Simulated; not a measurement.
# InCuGeSe2S2: complex band structure

Wanted: the relaxed cell of InCuGeSe2S2, its band edges and its decay constants. It is built by putting Se for part of the S in the InCuGeS4 structure of space group I-4, with the volume rescaled by atomic radii. The parent structure comes from the Materials Project.

Main program and level: unnamed code; PBE DFT, plane waves, PAW files, in the first sound run; inputs show where later runs differ.

The structure was built from a prototype and need not be the compound's stable phase.

### 1. Starting point

Symmetry: P1, No. 1, triclinic system. Conventional cell: a = 5.735 Å, b = 5.735 Å, c = 6.589 Å, α = 115.80°, β = 115.80°, γ = 90.00°. Nearest to In lie 2 S at 2.57 Å and 2 Se at 2.57 Å. Nearest to Cu lie 2 S at 2.36 Å and 2 Se at 2.36 Å. Ge has 2 S at 2.31 Å and 2 Se at 2.31 Å nearest. Nearest to Se lie 1 Ge at 2.31 Å and 1 Cu at 2.36 Å and 1 In at 2.57 Å. Nearest to S lie 1 Ge at 2.31 Å and 1 Cu at 2.36 Å and 1 In at 2.57 Å. Nearest to Se lie 1 Ge at 2.31 Å and 1 Cu at 2.36 Å and 1 In at 2.57 Å. It derives from InCuGeS4. Se for part of the S in the InCuGeS4 structure of space group I-4. Farther neighbours and most contacts between anions are not listed.

Structure file:

```cif
data_structure
_symmetry_space_group_name_H-M 'P 1'
_symmetry_Int_Tables_number 1
_cell_length_a 6.5892
_cell_length_b 6.5892
_cell_length_c 6.5892
_cell_angle_alpha 128.404
_cell_angle_beta 128.404
_cell_angle_gamma 75.971
_cell_volume 170.83
loop_
_atom_site_label
_atom_site_type_symbol
_atom_site_fract_x
_atom_site_fract_y
_atom_site_fract_z
_atom_site_occupancy
In1 In 0.50000 0.50000 0.00000 1
Cu2 Cu 0.00000 0.00000 0.00000 1
Ge3 Ge 0.75000 0.25000 0.50000 1
Se4 Se 0.37658 0.36126 0.46915 1
S5 S 0.89211 0.90743 0.53085 1
Se6 Se 0.63874 0.10789 0.01532 1
S7 S 0.09257 0.62342 0.98468 1
```

### 2. Relaxing the new crystal

The substituted atoms don't fit the parent's cell, so cell and atoms relax together. A small smearing keeps the run stable in case the gap closes on the way.

Contents of input.yaml:

```yaml
crystal:
  lattice:
    - [-2.8676167231, 2.8676167231, 5.1934279185]
    - [2.8676167231, -2.8676167231, 5.1934279185]
    - [2.8676167231, 2.8676167231, -5.1934279185]
  atoms:
    - { symbol: In, position: [0.5, 0.5, 0.0] }
    - { symbol: Cu, position: [0.0, 0.0, 0.0] }
    - { symbol: Ge, position: [0.75, 0.25, 0.5] }
    - { symbol: Se, position: [0.376584, 0.361261, 0.46915] }
    - { symbol: S, position: [0.892111, 0.907434, 0.53085] }
    - { symbol: Se, position: [0.638739, 0.107889, 0.015323] }
    - { symbol: S, position: [0.092566, 0.623416, 0.984677] }
kpoints:
  mp_grid: { grid: [4, 4, 6] }
scf:
  occupations: { method: gaussian, width: 0.03 }
hamiltonian:
  xc: pbe
output:
  forces: true
  stress: true
relax:
  f_tol: 0.02
  max_steps: 60
  cell: {}
```

Run with:

```sh
dft run input.yaml --threads 2 --pin off --max-ram 4096MiB --backend cpu --events-out ev --progress --plain --runs-dir out
```

Numbers of over 12 decimals in the logs are rounded to 6 here.

Output:

```text
Engine: dft, x86_64-unknown-linux-gnu
Pseudopotentials: kind: paw
Pseudopotential: In, paw, valence charge 13, recommended cutoff 420 eV (normal), In.paw
Pseudopotential: Cu, paw, valence charge 19, recommended cutoff 420 eV (normal), Cu.paw
Pseudopotential: Ge, paw, valence charge 14, recommended cutoff 420 eV (normal), Ge.paw
Pseudopotential: Se, paw, valence charge 16, recommended cutoff 420 eV (normal), Se.paw
Pseudopotential: S, paw, valence charge 6, recommended cutoff 420 eV (normal), S.paw
Functional definition: PBE
  parameter kappa = 0.804
  parameter beta = 0.066725
  exchange = pbe_x(kappa = kappa, mu = beta*pi^2/3)
  correlation = pbe_c(beta = beta)
Crystal: 7 atoms, lattice volume = 170.827 Å³
Basis set: ecut = 420 eV, 3337 PW (Γ), exchange–correlation on 90×90×90 points (8 copies of the dense FFT grid, shifted against one another)
Bands: 54, of which v1, the nominal top of the filled ones, is band 45 counted from 1 (44 counted from 0)
Symmetry: 1 space group operations
Space group: P1 (ITA 1), of the structure as read, at distance tolerance 5.5e-5 Å
k-points: 52 of 96 (time reversal used)
Non-local potential: In, projectors of the file, l = 0: 2, l = 1: 2, l = 2: 2, l = 3: 2
Non-local potential: Cu, projectors of the file, l = 0: 3, l = 1: 2, l = 2: 3, l = 3: 1
Non-local potential: Ge, projectors of the file, l = 0: 2, l = 1: 2, l = 2: 3, l = 3: 1
Non-local potential: Se, projectors of the file, l = 0: 2, l = 1: 2, l = 2: 3, l = 3: 1
Non-local potential: S, projectors of the file, l = 0: 2, l = 1: 2, l = 2: 2
PAW form: soft (Blöchl's): semilocal exchange-correlation on the pseudo side does not see the compensation charge
PAW one-centre angular grid: In, 590 points (default); XC on 64 Gauss nodes
PAW one-centre angular grid: Cu, 590 points (default); XC on 64 Gauss nodes
PAW one-centre angular grid: Ge, 590 points (default); XC on 64 Gauss nodes
PAW one-centre angular grid: Se, 590 points (default); XC on 64 Gauss nodes
PAW one-centre angular grid: S, 110 points (default); XC on 64 Gauss nodes
Initial density: superposition of atomic densities (neutral atoms: chi_scale 0, normalization atom), corrected by the library's trained network
Initial wavefunctions: pseudopotential atomic-orbital guess
Functional: x = pbe(κ = 0.804, μ = 0.219515), c = pbe(β = 0.066725)
SCF iter   1: F=—  HF=-29262.829255 eV  |F-HF|=—  |Δ(HF+E_count)|=         —  Δρ=9.91e-4  dr2=1.17e-3  ethr=1.77e-3  ⟨swp⟩=6.2  Hψ=10512  notcnv=0  defer=1
preconditioner: auto → Resta (q_TF=auto, 2.452 Å⁻¹)  ε∞=4.6  [insulator: Δε(μ)=0.966 eV  Ē_g=10.817 eV  σ=0.030 eV  W_gap=1.00  n_scr=36 (ndim 8)  ℏωp=20.5 eV  f_vac=0.098  D(μ)=0.00/eV (n_scr^D=0)  ε∞_Penn≈4.6]
SCF iter   2: F=—  HF=-29262.830663 eV  |F-HF|=—  |Δ(HF+E_count)|=   1.41e-3  Δρ=9.04e-4  dr2=8.50e-4  ethr=1.30e-6  ⟨swp⟩=3.0  Hψ=6032  notcnv=0  defer=110
SCF iter   3: F=—  HF=-29262.830683 eV  |F-HF|=—  |Δ(HF+E_count)|=   1.94e-5  Δρ=5.75e-4  dr2=4.38e-4  ethr=9.45e-7  ⟨swp⟩=2.0  Hψ=4995  notcnv=0  defer=110
SCF iter   4: F=—  HF=-29262.830739 eV  |F-HF|=—  |Δ(HF+E_count)|=   5.67e-5  Δρ=1.84e-4  dr2=4.84e-5  ethr=4.86e-7  ⟨swp⟩=2.0  Hψ=3134  notcnv=0  defer=110
SCF iter   5: F=—  HF=-29262.830826 eV  |F-HF|=—  |Δ(HF+E_count)|=   8.62e-5  Δρ=5.43e-5  dr2=4.97e-6  ethr=5.38e-8  ⟨swp⟩=2.0  Hψ=3504  notcnv=0  defer=110
SCF iter   6: F=—  HF=-29262.830830 eV  |F-HF|=—  |Δ(HF+E_count)|=   4.80e-6  Δρ=1.71e-5  dr2=5.89e-7  ethr=5.52e-9  ⟨swp⟩=2.0  Hψ=4267  notcnv=0  defer=110
SCF iter   7: F=-29262.830831 eV  HF=-29262.830831 eV  |F-HF|=3.76e-8  |Δ(HF+E_count)|=   1.90e-7  Δρ=6.57e-6  dr2=8.83e-8  ethr=1.11e-10  ⟨swp⟩=3.0  Hψ=11457  notcnv=0
SCF 1 converged in 7 iterations: F = -29262.830831 eV  dr2 = 8.83e-8
  greatest PAW one-centre occupation: 1.000 electrons in one spin orbital (limit 2), on the Cu atom at site 1 (counted from 0), in its partial waves of l = 0
relax step   1: F+E_penalty+E_count = -29262.83083060 eV  Δ(F+E_penalty+E_count) = +0.000e0 eV  max|allowed force component| = 1.634e0 eV/Å  Δτ_max = 0.0000 Å  P = +1.968 GPa  Ω = 170.827 Å³  (7 SCF iters, dr2 threshold 1.00e-7 eV, accepted)
Crystal: 7 atoms, lattice volume = 174.401 Å³
Basis set: ecut = 420 eV, 3419 PW (Γ), exchange–correlation on 90×90×90 points (8 copies of the dense FFT grid, shifted against one another)
Initial density: handed on by an earlier stage of this run
Initial wavefunctions: those handed on with the density
iter 1 solved again at ethr=3.59e-5 eV; its pass at ethr=3.10e-3 eV (dr2=3.23e-2 eV) is discarded
SCF iter   1: F=—  HF=-29263.017667 eV  |F-HF|=—  |Δ(HF+E_count)|=         —  Δρ=5.73e-3  dr2=3.28e-2  ethr=3.59e-5  ⟨swp⟩=2.2  Hψ=12874  notcnv=0
preconditioner: auto → Resta (q_TF=auto, 2.443 Å⁻¹)  ε∞=4.6  [insulator: Δε(μ)=0.836 eV  Ē_g=10.682 eV  σ=0.030 eV  W_gap=1.00  n_scr=36 (ndim 8)  ℏωp=20.3 eV  f_vac=0.106  D(μ)=0.00/eV (n_scr^D=0)  ε∞_Penn≈4.6]
SCF iter   2: F=—  HF=-29263.008469 eV  |F-HF|=—  |Δ(HF+E_count)|=   9.20e-3  Δρ=2.65e-3  dr2=6.95e-3  ethr=3.59e-5  ⟨swp⟩=2.0  Hψ=4628  notcnv=0
SCF iter   3: F=—  HF=-29263.009360 eV  |F-HF|=—  |Δ(HF+E_count)|=   8.91e-4  Δρ=2.83e-3  dr2=9.56e-3  ethr=7.73e-6  ⟨swp⟩=2.0  Hψ=5616  notcnv=0
SCF iter   4: F=—  HF=-29263.007743 eV  |F-HF|=—  |Δ(HF+E_count)|=   1.62e-3  Δρ=7.02e-4  dr2=8.35e-4  ethr=7.73e-6  ⟨swp⟩=2.0  Hψ=5584  notcnv=0
SCF iter   5: F=—  HF=-29263.007809 eV  |F-HF|=—  |Δ(HF+E_count)|=   6.59e-5  Δρ=1.45e-4  dr2=5.73e-5  ethr=9.28e-7  ⟨swp⟩=2.0  Hψ=3679  notcnv=0
SCF iter   6: F=—  HF=-29263.007867 eV  |F-HF|=—  |Δ(HF+E_count)|=   5.83e-5  Δρ=4.87e-5  dr2=5.27e-6  ethr=6.36e-8  ⟨swp⟩=2.0  Hψ=4873  notcnv=0
SCF iter   7: F=—  HF=-29263.007872 eV  |F-HF|=—  |Δ(HF+E_count)|=   5.42e-6  Δρ=2.49e-5  dr2=1.10e-6  ethr=5.86e-9  ⟨swp⟩=2.0  Hψ=4925  notcnv=0
SCF iter   8: F=-29263.007874 eV  HF=-29263.007874 eV  |F-HF|=5.95e-8  |Δ(HF+E_count)|=   1.29e-6  Δρ=4.57e-6  dr2=5.42e-8  ethr=7.78e-10  ⟨swp⟩=4.0  Hψ=9682  notcnv=0
SCF 2 converged in 8 iterations: F = -29263.007874 eV  dr2 = 5.42e-8
relax step   2: F+E_penalty+E_count = -29263.00787382 eV  Δ(F+E_penalty+E_count) = -1.770e-1 eV  max|allowed force component| = 3.480e-1 eV/Å  Δτ_max = 0.0823 Å  P = +0.060 GPa  Ω = 174.401 Å³  energy of the carried Pulay correction = -6.327e-4 eV  (8 SCF iters, dr2 threshold 7.00e-7 eV, accepted)
Crystal: 7 atoms, lattice volume = 174.601 Å³
Basis set: ecut = 420 eV, 3423 PW (Γ), exchange–correlation on 90×90×90 points (8 copies of the dense FFT grid, shifted against one another)
iter 1 solved again at ethr=6.83e-6 eV; its pass at ethr=3.10e-3 eV (dr2=6.14e-3 eV) is discarded
SCF iter   1: F=—  HF=-29263.032263 eV  |F-HF|=—  |Δ(HF+E_count)|=         —  Δρ=2.33e-3  dr2=6.05e-3  ethr=6.83e-6  ⟨swp⟩=2.1  Hψ=12442  notcnv=0
preconditioner: auto → Resta (q_TF=auto, 2.443 Å⁻¹)  ε∞=4.6  [insulator: Δε(μ)=0.843 eV  Ē_g=10.668 eV  σ=0.030 eV  W_gap=1.00  n_scr=36 (ndim 8)  ℏωp=20.3 eV  f_vac=0.104  D(μ)=0.00/eV (n_scr^D=0)  ε∞_Penn≈4.6]
SCF iter   2: F=—  HF=-29263.030719 eV  |F-HF|=—  |Δ(HF+E_count)|=   1.54e-3  Δρ=1.29e-3  dr2=1.71e-3  ethr=6.73e-6  ⟨swp⟩=2.0  Hψ=4628  notcnv=0
SCF iter   3: F=—  HF=-29263.030803 eV  |F-HF|=—  |Δ(HF+E_count)|=   8.39e-5  Δρ=1.50e-3  dr2=2.59e-3  ethr=1.90e-6  ⟨swp⟩=2.0  Hψ=5386  notcnv=0
SCF iter   4: F=—  HF=-29263.030358 eV  |F-HF|=—  |Δ(HF+E_count)|=   4.44e-4  Δρ=1.92e-4  dr2=6.66e-5  ethr=1.90e-6  ⟨swp⟩=2.0  Hψ=5101  notcnv=0
SCF iter   5: F=—  HF=-29263.030440 eV  |F-HF|=—  |Δ(HF+E_count)|=   8.16e-5  Δρ=3.73e-5  dr2=3.29e-6  ethr=7.40e-8  ⟨swp⟩=2.0  Hψ=4118  notcnv=0
SCF iter   6: F=-29263.030441 eV  HF=-29263.030441 eV  |F-HF|=1.92e-7  |Δ(HF+E_count)|=   9.12e-7  Δρ=1.29e-5  dr2=4.39e-7  ethr=7.78e-10  ⟨swp⟩=4.1  Hψ=9837  notcnv=0
SCF 3 converged in 6 iterations: F = -29263.030441 eV  dr2 = 4.39e-7
relax step   3: F+E_penalty+E_count = -29263.03044116 eV  Δ(F+E_penalty+E_count) = -2.257e-2 eV  max|allowed force component| = 1.948e-1 eV/Å  Δτ_max = 0.0275 Å  P = -0.091 GPa  Ω = 174.601 Å³  energy of the carried Pulay correction = -6.676e-4 eV  (6 SCF iters, dr2 threshold 7.00e-7 eV, accepted)
[...]
relax step   4: F+E_penalty+E_count = -29263.03782319 eV  Δ(F+E_penalty+E_count) = -7.382e-3 eV  max|allowed force component| = 8.194e-2 eV/Å  Δτ_max = 0.0205 Å  P = +0.007 GPa  Ω = 174.295 Å³  energy of the carried Pulay correction = -6.140e-4 eV  (6 SCF iters, dr2 threshold 7.00e-7 eV, accepted)
[...]
relax step   5: F+E_penalty+E_count = -29263.03913407 eV  Δ(F+E_penalty+E_count) = -1.311e-3 eV  max|allowed force component| = 3.569e-2 eV/Å  Δτ_max = 0.0158 Å  P = +0.010 GPa  Ω = 174.367 Å³  energy of the carried Pulay correction = -6.267e-4 eV  (6 SCF iters, dr2 threshold 4.20e-7 eV, accepted)
[...]
relax step   6: F+E_penalty+E_count = -29263.03968476 eV  Δ(F+E_penalty+E_count) = -5.507e-4 eV  max|allowed force component| = 1.125e-2 eV/Å  Δτ_max = 0.0183 Å  P = -0.004 GPa  Ω = 174.431 Å³  energy of the carried Pulay correction = -6.378e-4 eV  (7 SCF iters, dr2 threshold 7.96e-8 eV, accepted)
Initial wavefunctions: pseudopotential atomic-orbital guess (no wavefunctions were taken with the density)
iter 1 solved again at ethr=2.69e-7 eV; its pass at ethr=3.10e-3 eV (dr2=2.42e-4 eV) is discarded
SCF iter   1: F=—  HF=-29263.027150 eV  |F-HF|=—  |Δ(HF+E_count)|=         —  Δρ=5.26e-4  dr2=1.42e-5  ethr=2.69e-7  ⟨swp⟩=3.0  Hψ=17340  notcnv=0
preconditioner: auto → Resta (q_TF=auto, 2.443 Å⁻¹)  ε∞=4.6  [insulator: Δε(μ)=0.840 eV  Ē_g=10.675 eV  σ=0.030 eV  W_gap=1.00  n_scr=36 (ndim 8)  ℏωp=20.3 eV  f_vac=0.104  D(μ)=0.00/eV (n_scr^D=0)  ε∞_Penn≈4.6]
SCF iter   2: F=—  HF=-29263.036925 eV  |F-HF|=—  |Δ(HF+E_count)|=   9.78e-3  Δρ=2.68e-4  dr2=4.02e-6  ethr=1.57e-8  ⟨swp⟩=2.0  Hψ=3900  notcnv=0
SCF iter   3: F=—  HF=-29263.039800 eV  |F-HF|=—  |Δ(HF+E_count)|=   2.88e-3  Δρ=1.23e-4  dr2=5.83e-6  ethr=4.46e-9  ⟨swp⟩=2.0  Hψ=5148  notcnv=0
SCF iter   4: F=—  HF=-29263.040247 eV  |F-HF|=—  |Δ(HF+E_count)|=   4.47e-4  Δρ=3.67e-5  dr2=3.51e-7  ethr=4.46e-9  ⟨swp⟩=2.0  Hψ=5148  notcnv=0
SCF iter   5: F=—  HF=-29263.040299 eV  |F-HF|=—  |Δ(HF+E_count)|=   5.19e-5  Δρ=7.02e-6  dr2=4.22e-8  ethr=3.90e-10  ⟨swp⟩=2.0  Hψ=3621  notcnv=0
SCF iter   6: F=—  HF=-29263.040301 eV  |F-HF|=—  |Δ(HF+E_count)|=   1.64e-6  Δρ=1.39e-6  dr2=7.12e-9  ethr=4.68e-11  ⟨swp⟩=2.0  Hψ=3659  notcnv=0
SCF iter   7: F=—  HF=-29263.040301 eV  |F-HF|=—  |Δ(HF+E_count)|=   1.50e-8  Δρ=7.69e-7  dr2=1.15e-9  ethr=7.91e-12  ⟨swp⟩=2.0  Hψ=3900  notcnv=0
SCF iter   8: F=—  HF=-29263.040301 eV  |F-HF|=—  |Δ(HF+E_count)|=   1.40e-9  Δρ=2.32e-7  dr2=7.56e-11  ethr=1.28e-12  ⟨swp⟩=2.0  Hψ=4420  notcnv=0
SCF iter   9: F=-29263.040301 eV  HF=-29263.040301 eV  |F-HF|=7.28e-12  |Δ(HF+E_count)|=  2.91e-11  Δρ=7.35e-8  dr2=9.74e-12  ethr=1.00e-12  ⟨swp⟩=4.0  Hψ=9828  notcnv=0
SCF 7 converged in 9 iterations: F = -29263.040301 eV  dr2 = 9.74e-12
relax step   7: F+E_penalty+E_count = -29263.04030080 eV  Δ(F+E_penalty+E_count) = -6.160e-4 eV  max|allowed force component| = 1.114e-2 eV/Å  Δτ_max = 0.0000 Å  P = -0.005 GPa  Ω = 174.431 Å³  stress off target by 1.63e-2 GPa  SCF on the basis re-selected at this cell (its energy is not comparable with the rows above)  (9 SCF iters)
basis re-selected at this cell: Δ(F+E_penalty+E_count) = -6.160e-4 eV, ΔP = -0.001 GPa vs the last step (what re-selecting the basis moved, of the pressure what is left beyond the Pulay correction that the steps carried, after the strain that the cell walked since its last selection, with what the two solves' SCF thresholds leave and, on support functions, any second-order correction that the steps lacked; it is no m [...]
SCF converged after 9 iterations
Free energy (F): -29263.040301 eV
Harris-Foulkes:  -29263.040301 eV  (|F-HF|=7.28e-12)
Internal energy: -29263.040301 eV  (E = F + TS)
E sigma→0 (E₀):  -29263.040301 eV
Fermi energy:    6.768575 eV
--- Per-component energies (eV) ---
  E_band       = -1598.909552
  E_kinetic    = 1101.155360
  E_local      = -16116.460645  (includes V_loc(G=0)·N_el)
  E_nonlocal   = 51.201935
  E_hartree    = 7333.519729
  E_xc         = -779.297130
  E_vxc        = -645.711038  (∫ρ·V_xc dr)
  E_paw        = -12870.024808  (= ΣΔE_a)
  E_vpaw       = -656.134025  (= ΣTr[D̂ρ^β])
  E_aug_tail   = -0.000540  (compensation charges beyond the density's cutoff)
  E_ewald      = -7983.134202
  E_smearing   = -0.000000  (= −TS)
  E_closure    = 0.000000  (closes the sum)
  Σ components = -29263.040301   (vs F -29263.040301, Δ=0.00e0)
--- Forces (eV/Å), atoms counted from 1 ---
  atom   1  In     0.00686379    -0.00027787    -0.00436833
  atom   2  Cu    -0.00192222     0.00304504     0.00347456
  atom   3  Ge     0.00171829    -0.00780796     0.00594112
  atom   4  Se    -0.00581606     0.00318041     0.00048102
  atom   5  S     -0.01078182    -0.00341290    -0.00552440
  atom   6  Se    -0.00119967     0.00190465     0.00111143
  atom   7  S      0.01113767     0.00336845    -0.00111544
  max |Σ_I F_I| component: 1.81e-7 eV/Å
--- Stress (GPa, compression-positive) ---
        0.000778       0.001131       0.006282
        0.001131      -0.001890       0.001360
        0.006282       0.001360      -0.013928
  P = ⅓ Tr σ = -0.0050 GPa (-0.050 kbar)
--- Relaxed structure (6 steps of the walk, 6 accepted, 1 SCFs on fresh bases) ---
  F+E_penalty+E_count = -29263.04030080 eV   max|allowed force component| = 1.114e-2 eV/Å   (the final SCF, on the basis selected at the relaxed cell)
  cell:  # Å, volume = 174.4309 Å³
    - [-2.956855, 2.861787, 5.307305]
    - [2.814018, -2.872535, 5.234371]
    - [2.957524, 2.873205, -5.313240]
  atoms:
    - { symbol: In, position: [0.500982, 0.507512, 0.00647301] }
    - { symbol: Cu, position: [0.000709404, -0.017032, -0.015025] }
    - { symbol: Ge, position: [0.759693, 0.252974, 0.512720] }
    - { symbol: Se, position: [0.372774, 0.377702, 0.472754] }
    - { symbol: S, position: [0.885834, 0.911179, 0.537716] }
    - { symbol: Se, position: [0.630649, 0.095143, 0.00301234] }
    - { symbol: S, position: [0.099358, 0.622521, 0.982349] }
```

It took 75 s on 2 threads of Intel Xeon 6975P-C (Granite Rapids), shared host; peak memory 0.8 GiB; 2.5 min of CPU time.

Relaxation path:

```tsv
step	energy less that of the first step (eV)	largest force component (eV/Å)	pressure (GPa)	volume (Å³)
1	0.0000	1.6338	1.97	170.83
2	-0.1770	0.3480	0.06	174.40
3	-0.1996	0.1948	-0.09	174.60
4	-0.2070	0.0819	0.01	174.29
5	-0.2083	0.0357	0.01	174.37
6	-0.2089	0.0112	0.00	174.43
7*	-0.2095	0.0111	-0.01	174.43
```

Relaxation steps marked * repeat the geometry before them on a plane-wave basis chosen anew for their cell, so energy and pressure can jump there.

```tsv
cell as run	before	after	change
a (Å)	6.589	6.716	+1.9 %
b (Å)	6.589	6.601	+0.2 %
c (Å)	6.589	6.726	+2.1 %
α (°)	128.40	128.68	+0.2 %
β (°)	128.40	129.49	+0.8 %
γ (°)	75.97	75.31	-0.9 %
volume (Å³/atom)	24.40	24.92	+2.1 %
```

The atoms that moved most (Å, as changes of fractional coordinates times the final cell):

```tsv
atom	dx	dy	dz	length
Se4	0.068	-0.048	0.047	0.095
Cu2	-0.094	0.008	-0.006	0.095
S5	0.049	-0.009	-0.050	0.071
Se6	-0.048	-0.022	-0.044	0.069
Ge3	0.017	0.056	-0.001	0.058
S7	-0.029	0.015	0.044	0.055
In1	0.037	0.000	0.010	0.039
```

Numbers from this step:

```yaml
free_energy: -29263.0403 eV
fermi_energy: 6.769 eV
pressure: -0.005013 GPa
```

The largest force component on a free atom ends at 0.011 eV/Å.

### 3. The bulk crystal and its band edges

The energy window and the wavevectors of the next steps follow from the band edges, so these are searched first, off the mesh as well.

Contents of input.yaml:

```yaml
crystal:
  lattice:
    - [-2.9568546903, 2.8617870892, 5.3073054508]
    - [2.814017667, -2.872534975, 5.2343707676]
    - [2.9575242224, 2.8732045071, -5.3132400315]
  atoms:
    - { symbol: In, position: [0.5009818425, 0.5075116318, 0.0064730144] }
    - { symbol: Cu, position: [0.0007094038, -0.0170320034, -0.0150246396] }
    - { symbol: Ge, position: [0.7596933925, 0.2529743653, 0.5127204902] }
    - { symbol: Se, position: [0.3727744636, 0.3777024012, 0.4727540452] }
    - { symbol: S, position: [0.8858340659, 0.9111793858, 0.537715903] }
    - { symbol: Se, position: [0.6306487123, 0.095142808, 0.0030123377] }
    - { symbol: S, position: [0.0993581193, 0.6225214113, 0.9823488491] }
kpoints:
  mp_grid: { grid: [6, 6, 6] }
  band_path: { path: [VBM, CBM], npoints: 30 }
scf:
  occupations: { method: fixed }
hamiltonian:
  xc: pbe
output:
  eigenvalues: true
  write_potential: true
  write_density: true
  volumetric_format: npy
```

Output:

```text
[...]
Crystal: 7 atoms, lattice volume = 174.431 Å³
Basis set: ecut = 420 eV, 3419 PW (Γ)
Bands: 54, of which v1, the nominal top of the filled ones, is band 45 counted from 1 (44 counted from 0)
Symmetry: 1 space group operations
[...]
k-points: 112 of 216 (time reversal used)
[...]
SCF iter   1: F=—  HF=-29263.040648 eV  |F-HF|=—  |Δ(HF+E_count)|=         —  Δρ=1.04e-3  dr2=1.85e-3  ethr=1.77e-3  ⟨swp⟩=5.0  Hψ=19046  notcnv=0  defer=784
[...]
SCF iter   8: F=-29263.041903 eV  HF=-29263.041903 eV  |F-HF|=2.61e-8  |Δ(HF+E_count)|=   1.05e-7  Δρ=5.76e-6  dr2=4.93e-8  ethr=1.11e-10  ⟨swp⟩=9.9  Hψ=20827  notcnv=0
SCF 1 converged in 8 iterations: F = -29263.041903 eV  dr2 = 4.93e-8
[...]
NSCF: frozen V_eff on 112 k-points
[...]
SCF converged after 8 iterations
Free energy (F): -29263.041903 eV
[...]
Internal energy: -29263.041903 eV  (E = F + TS)
E sigma→0 (E₀):  -29263.041903 eV
Fermi energy:    6.348572 eV
[...]
--- Band table (eV; the first three rows and the last of 112) ---
  k-point 0: bands = [... 41 lower, 5.1603, 6.2209, 6.3399, 6.3486, 7.1879, 8.5115, 8.9496, 10.6164, ... 5 higher]
  k-point 1: bands = [... 41 lower, 5.2534, 5.6870, 6.0779, 6.2866, 7.9719, 8.6017, 9.4240, 10.4719, ... 5 higher]
  k-point 2: bands = [... 41 lower, 5.3492, 5.5392, 5.9974, 6.1886, 8.1066, 8.4948, 9.8859, 10.3699, ... 5 higher]
  k-point 111: bands = [... 41 lower, 4.8878, 5.7513, 5.8759, 5.9084, 8.0365, 8.4739, 8.9450, 8.9848, ... 5 higher]
```

The job ended after 79 s (2 threads; peak memory 1 GiB).

This step gave:

```
free energy         : -29263.0419 eV
Fermi energy        : 6.349 eV
gap on the k-mesh   : 0.8393 eV
gap on path         : 0.8384 eV, by band count; negative where bands overlap
direct gap on path  : 0.8393 eV
edge places on path : 0.002617, 0.02617 1/A along the path
```

Electronic bands along the path, in eV, zero at the Fermi level (highest filled level under fixed occupations); v1 is the highest filled band, c1 the lowest empty one:

```tsv
point	v4	v3	v2	v1	c1	c2	c3	c4
VBM	-1.19	-0.13	-0.03	0.00	0.86	2.17	2.61	4.26
halfway	-1.19	-0.13	-0.01	0.00	0.84	2.16	2.60	4.27
CBM	-1.19	-0.13	-0.01	0.00	0.84	2.16	2.60	4.27
```

The searched edges give 0.838 eV, as on the mesh.

(Continued in part 2 of 3.)

[Logs are printed without paths, hosts, clocks, repeated set-up lines and the standing remarks that a program may print on its own settings, such as how far it seeks lower states.]

[Hosts, paths, dates, database ids (printed as entryN), source tags and the programs' standing remarks are cut or masked in the printed files.]
